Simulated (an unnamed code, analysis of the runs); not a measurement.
### linear Tl chain: one bond drawn out

The cell holds 12 atoms: 12 Tl. Cell: a = 7.500 Å, b = 7.500 Å, c = 34.732 Å, α = 90.0°, β = 90.0°, γ = 90.0°. Vacuum lies along a and b. The structure's axis is c.

```
Tl
1.0
     7.50000    0.00000    0.00000
     0.00000    7.50000    0.00000
     0.00000    0.00000   34.73227
Tl
12
Direct
  0.50000 0.50000 0.00000
  0.50000 0.50000 0.08381
  0.50000 0.50000 0.16763
  0.50000 0.50000 0.25144
  0.50000 0.50000 0.33525
  0.50000 0.50000 0.41907
  0.50000 0.50000 0.49712
  0.50000 0.50000 0.58093
  0.50000 0.50000 0.66475
  0.50000 0.50000 0.74856
  0.50000 0.50000 0.83237
  0.50000 0.50000 0.91619
```

| Quantity | Value |
| --- | --- |
| method | DFT LDA, plane waves, PAW; transmission of a junction in a chain (and 4 further levels or steps) |
| program | unnamed code and analysis of the runs above |
| settings of one run | stretch of the bond -0.2 Å, cutoff 420 eV, 1×1×4 k-mesh, smearing width 0.05 eV, PAW set soft 2 |
| cost | 12 runs, 5.3 min in all on 4 threads of Arm Neoverse V1, shared host (the runs of this entry) |
| notes | Spin-orbit coupling is left out. Spin-orbit coupling is left out, which matters for the bands of heavy atoms. The lead’s cell of one atom keeps the chain straight and evenly spaced; a zigzag or dimerised form may lie lower. |
| conductance, bond stretched by -0.2 Å | 2.97 G₀ |
| conductance, bond stretched by 0.3 Å | 2.94 G₀ |
| conductance, bond stretched by 0.7 Å | 2.63 G₀ |
| conductance, bond stretched by 1.2 Å | 1.87 G₀ |
| conductance, bond stretched by 1.8 Å | 0.914 G₀ |
| conductance, bond stretched by 2.5 Å | 0.302 G₀ |
| conductance, bond stretched by 3.3 Å | 0.0723 G₀ |
| conductance, bond stretched by 4.2 Å | 0.0135 G₀ |
| mean slope of −ln G over the 4 widest gaps | 1.76 per Å, one decade in 1.31 Å |

The conductance falls from 2.97 G₀ to 0.0135 G₀ as the bond goes from -0.2 to 4.2 Å of stretch. The fit over the 4 widest gaps begins near contact or bends, so its slope of 1.76 per Å is a mean and no vacuum decay constant.

[Logs are printed without paths, hosts, clocks, repeated set-up lines and the standing remarks that a program may print on its own settings, such as how far it seeks lower states.]

[Hosts, paths, dates, database ids (printed as entryN), source tags and the programs' standing remarks are cut or masked in the printed files.]
